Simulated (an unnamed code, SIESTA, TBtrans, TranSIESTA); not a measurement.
**Green-function transport: 2 layers of CaO(001) between Li(100) leads (relaxed at zero bias, lead layers held)**

A study of how the conductance of 2 layers of CaO(001) between Li(100) leads (relaxed at zero bias, lead layers held) changes with the level of theory. The current runs along the third cell vector; the first and last atoms are layers of the leads.

Method: PBE, numerical atomic orbitals (DZP), PseudoDojo norm-conserving files converted to PSML; other levels are named step by step, in the first sound run; inputs show where later runs differ, in SIESTA 5.4.2, the unnamed code, TranSIESTA 5.4.2 and TBtrans 5.4.2.

**1. Set-up**

The cell holds 16 atoms: 12 Li, 2 O and 2 Ca. Cell: a = 3.440 Å, b = 3.440 Å, c = 25.340 Å, α = 90.0°, β = 90.0°, γ = 90.0°. Regions: left electrode layer, 4 atoms (4 Li); scattering region, 8 atoms (4 Li, 2 O and 2 Ca); right electrode layer, 4 atoms (4 Li). The structure's axis is c.

**2. Relaxing the channel**

The cell was put together by a script, and a conductance hangs on how the channel binds, so the channel relaxes first, in a cell of fixed length. The input lists the atoms that are held; the electrode layers are among them, since they must match the electrode run.

File RELAX.fdf:

```
SystemLabel RELAX
NumberOfAtoms 16
NumberOfSpecies 3
%block ChemicalSpeciesLabel
  1 3 Li
  2 8 O
  3 20 Ca
%endblock ChemicalSpeciesLabel
LatticeConstant 1.0 Ang
%block LatticeVectors
  3.440000 0.000000 0.000000
  0.000000 3.440000 0.000000
  0.000000 0.000000 25.340000
%endblock LatticeVectors
AtomicCoordinatesFormat Ang
%block AtomicCoordinatesAndAtomicSpecies
  0.000000 0.000000 0.860000 1
  1.720000 1.720000 2.580000 1
  0.000000 0.000000 4.300000 1
  1.720000 1.720000 6.020000 1
  0.000000 0.000000 7.740000 1
  1.720000 1.720000 9.460000 1
  1.720000 1.720000 11.460000 2
  0.000000 0.000000 11.460000 3
  0.000000 0.000000 13.880000 2
  1.720000 1.720000 13.880000 3
  0.000000 0.000000 15.880000 1
  1.720000 1.720000 17.600000 1
  0.000000 0.000000 19.320000 1
  1.720000 1.720000 21.040000 1
  0.000000 0.000000 22.760000 1
  1.720000 1.720000 24.480000 1
%endblock AtomicCoordinatesAndAtomicSpecies
XC.Functional GGA
XC.Authors PBE
PAO.BasisSize DZP
PAO.EnergyShift 0.01 Ry
PAO.SplitNorm 0.15
Mesh.Cutoff 300 Ry
ElectronicTemperature 800 K
Spin non-polarized
MaxSCFIterations 100
SCF.MustConverge false
SCF.DM.Tolerance 0.0002
SCF.H.Tolerance 0.002 eV
SCF.Mixer.Method Pulay
SCF.Mixer.Weight 0.05
SCF.Mixer.History 10
WriteMullikenPop 1
PAO.Polarization.NonPerturbative true
%block kgrid.MonkhorstPack
  8 0 0 0.0
  0 8 0 0.0
  0 0 2 0.0
%endblock kgrid.MonkhorstPack
Diag.ParallelOverK true
MD.TypeOfRun Broyden
MD.Steps 40
MD.MaxForceTol 0.05 eV/Ang
MD.MaxDispl 0.15 Ang
Geometry.Must.Converge false
WriteForces true
WriteMDXmol true
%block Geometry.Constraints
  atom [1 -- 4]
  atom [13 -- 16]
%endblock Geometry.Constraints
```

Started as:

```bash
> OMP_NUM_THREADS=1 mpirun -n 4 siesta RELAX.fdf > relax.out
```

The program printed:

```text
[set-up: chosen lines alone; mixer, timer, moment and ruler lines and repeats of a warning are left out throughout]
                           *  WELCOME TO SIESTA  *
reinit: Reading from file RELAX.fdf
reinit: System Label: RELAX
Semicore shell(s) with  2 electrons included in the valence for Li
Semicore shell(s) with  8 electrons included in the valence for Ca
%block PAO.Basis                 # Define Basis set
# WARNING: This information might be incomplete!
Li                    3                    # Species label, number of l-shells
 n=1   0   1                         # n, l, Nzeta
   2.447
   1.000
 n=2   0   2                         # n, l, Nzeta
   8.986      6.783
   1.000      1.000
 n=2   1   1                         # n, l, Nzeta
   8.986
   1.000
O                     3                    # Species label, number of l-shells
 n=2   0   2                         # n, l, Nzeta
   3.532      2.299
   1.000      1.000
 n=2   1   2                         # n, l, Nzeta
   4.300      2.782
   1.000      1.000
 n=3   2   1                         # n, l, Nzeta
   4.300
   1.000
Ca                    4                    # Species label, number of l-shells
 n=3   0   1                         # n, l, Nzeta
   3.189
   1.000
 n=4   0   2                         # n, l, Nzeta
   8.412      6.393
   1.000      1.000
 n=3   1   1                         # n, l, Nzeta
   3.626
   1.000
 n=4   1   1                         # n, l, Nzeta
   8.412
   1.000
%endblock PAO.Basis
siesta: System type = bulk
initatomlists: Number of atoms, orbitals, and projectors:     16   116   158
redata: Spin configuration                          = none
redata: Mesh Cutoff                                 =   300.0000 Ry
redata: Max. number of SCF Iter                     =      100
Total number of electrons:    68.000000
siesta: k-grid: Number of k-points = 77
  [ 1 -- 4 ]
  [ 13 -- 16 ]
                        Begin Broyden opt. move =      0
Attempting to read DM from file... Failed...
InitMesh: MESH = 36 x 36 x 270 = 349920
InitMesh: Mesh cutoff (required, used) =   300.000   302.684 Ry
[...]
iscf     Eharris(eV)        E_KS(eV)     FreeEng(eV)     dDmax    Ef(eV) dHmax(eV)
   scf:    1    -5303.569275    -5352.676801    -5352.747692  1.539752 -5.963113 10.960264
   scf:    2    -5350.310129    -5353.798906    -5353.874718  0.066941 -5.899431 13.810024
   scf:    3    -5356.292503    -5355.583426    -5355.656557  0.014699 -5.911600  8.001669
   scf:    4    -5360.408449    -5358.899036    -5358.971411  0.221107 -5.842298  2.564823
   scf:    5    -5359.094000    -5359.016569    -5359.090049  0.022695 -5.828123  1.972153
   scf:    6    -5358.650143    -5358.934015    -5359.008799  0.045084 -5.789055  3.005317
   scf:    7    -5357.765174    -5358.782988    -5358.858027  0.052273 -5.751839  4.288532
   scf:    8    -5353.194082    -5357.551008    -5357.624236  0.061424 -5.841958  9.078807
   scf:    9    -5359.360232    -5358.590259    -5358.664231  0.019110 -5.808424  5.325586
   scf:   10    -5358.792746    -5358.694270    -5358.768258  0.006168 -5.809442  4.765753
   scf:   11    -5359.170280    -5358.964435    -5359.038661  0.011994 -5.802163  2.819928
   scf:   12    -5359.046151    -5359.107815    -5359.182590  0.016116 -5.776271  0.572877
[... 55 or more further cycles, with the geometry moves between them ...]
   scf:    3    -5392.888657    -5359.105237    -5359.179572  1.919860 -5.759541  1.474345
   scf:    4    -5359.140718    -5359.124517    -5359.198993  0.001374 -5.762333  1.123837
   scf:    5    -5359.152442    -5359.141887    -5359.216643  0.002785 -5.767940  0.588117
   scf:    6    -5359.142731    -5359.142314    -5359.217066  0.000177 -5.768277  0.561459
   scf:    7    -5359.145885    -5359.144201    -5359.218930  0.000898 -5.770041  0.439213
   scf:    8    -5359.147884    -5359.146561    -5359.221271  0.002698 -5.776115  0.171317
mix: Pulay -- inversion failed, > SVD [rank/size] 3 / 7
   scf:    9    -5359.147344    -5359.147076    -5359.221746  0.000200 -5.776300  0.100733
   scf:   10    -5359.147136    -5359.147108    -5359.221775  0.000123 -5.776542  0.092115
   scf:   11    -5359.147165    -5359.147146    -5359.221811  0.000141 -5.776818  0.078962
   scf:   12    -5359.147183    -5359.147218    -5359.221866  0.000535 -5.777958  0.040123
   scf:   13    -5359.147268    -5359.147262    -5359.221907  0.000561 -5.778861  0.002321
   scf:   14    -5359.147263    -5359.147262    -5359.221907  0.000035 -5.778867  0.001121
SCF Convergence by DM+H criterion
max |DM_out - DM_in|         :     0.0000348227
max |H_out - H_in|      (eV) :     0.0011208243
SCF cycle converged after 14 iterations
[...]
siesta: E_KS(eV) =            -5359.1473
[...]
Max    0.032572    constrained
[...]
outcoor: Relaxed atomic coordinates (Ang):
[...]
siesta: Final energy (eV):
siesta:  Band Struct. =   -2105.484038
siesta:       Kinetic =    3027.826306
siesta:       Hartree =    7231.458020
siesta:         Edftu =       0.000000
siesta:       Eso     =       0.000000
siesta:    Ext. field =       0.000000
siesta:         Exch. =   -1104.413147
siesta:         Corr. =     -70.969103
siesta:     Bulk bias =       0.000000
siesta:   Exch.-corr. =   -1175.382250
siesta:  Ion-electron =  -18258.725967
siesta:       Ion-ion =    3815.676629
siesta:       Ekinion =       0.000000
siesta: D3 dispersion =       0.000000
siesta:         Total =   -5359.147262
siesta:         Fermi =      -5.778867
[...]
WARNING: BASIS_ENTHALPY and BASIS_HARRIS_ENTHALPY files are deprecated. They will be removed in future releases.
[...]
Mulliken Atomic Populations:
Atom #   charge [q] valence [e]  Species
     1    -0.000757    3.000757  Li
     2     0.008421    2.991579  Li
     3    -0.004472    3.004472  Li
     4     0.045845    2.954155  Li
     5    -0.059366    3.059366  Li
     6    -0.037849    3.037849  Li
     7    -0.950464    6.950464  O
     8     0.998619    9.001381  Ca
     9    -0.950465    6.950465  O
    10     0.998617    9.001383  Ca
    11    -0.037859    3.037859  Li
    12    -0.059368    3.059368  Li
    13     0.045858    2.954142  Li
    14    -0.004450    3.004450  Li
    15     0.008440    2.991560  Li
    16    -0.000751    3.000751  Li
--------------------
 Total     0.000000
[...]
Job completed
Job completed
```

It took 84 s on 4 MPI ranks of Arm Neoverse V2, shared host; peak memory 0.93 GiB.

The steps of the relaxation:

| step | energy less that of the first step (eV) |
| --- | --- |
| 1 | 0.0000 |
| 2 | -0.0105 |
| 3 | -0.0289 |
| 4 | -0.0315 |
| 5 | -0.0317 |

The atoms that moved most (Å):

```csv
atom,dx,dy,dz,length
Li5,0.000,0.000,-0.051,0.051
Li12,0.000,0.000,0.051,0.051
Ca8,0.000,0.000,-0.043,0.043
Ca10,0.000,0.000,0.043,0.043
Li6,0.000,0.000,0.023,0.023
Li11,0.000,0.000,-0.023,0.023
O9,0.000,0.000,0.015,0.015
O7,0.000,0.000,-0.015,0.015
```

Final coordinates:

```cif
data_structure
_symmetry_space_group_name_H-M 'P 1'
_symmetry_Int_Tables_number 1
_cell_length_a 3.4400
_cell_length_b 3.4400
_cell_length_c 25.3400
_cell_angle_alpha 90.000
_cell_angle_beta 90.000
_cell_angle_gamma 90.000
_cell_volume 299.86
loop_
_atom_site_label
_atom_site_type_symbol
_atom_site_fract_x
_atom_site_fract_y
_atom_site_fract_z
_atom_site_occupancy
Li1 Li 0.00000 0.00000 0.03394 1
Li2 Li 0.50000 0.50000 0.10182 1
Li3 Li 0.00000 0.00000 0.16969 1
Li4 Li 0.50000 0.50000 0.23757 1
Li5 Li 0.00000 0.00000 0.30345 1
Li6 Li 0.50000 0.50000 0.37423 1
O7 O 0.50000 0.50000 0.45168 1
Ca8 Ca 0.00000 0.00000 0.45054 1
O9 O 0.00000 0.00000 0.54833 1
Ca10 Ca 0.50000 0.50000 0.54946 1
Li11 Li 0.00000 0.00000 0.62577 1
Li12 Li 0.50000 0.50000 0.69655 1
Li13 Li 0.00000 0.00000 0.76243 1
Li14 Li 0.50000 0.50000 0.83031 1
Li15 Li 0.00000 0.00000 0.89818 1
Li16 Li 0.50000 0.50000 0.96606 1
```

Numbers from this step:

```
free energy                            : -5359.2219 eV
Fermi energy                           : -5.779 eV
orbitals                               : 116
largest force component on a free atom : 0.03257 eV/Å
geometry steps                         : 6
```

The path lists 5 of the run's 6 geometries; the energy of the last one is missing from the table. From the first geometry to the last the energy changes by -0.0333 eV.

[end of part 1 of 5]

[Logs are printed without paths, hosts, clocks, repeated set-up lines and the standing remarks that a program may print on its own settings, such as how far it seeks lower states.]

[Hosts, paths, dates, database ids (printed as entryN), source tags and the programs' standing remarks are cut or masked in the printed files.]

[The hand estimate by Mott's formula is printed only where it lies within 25 % of the full integral.]
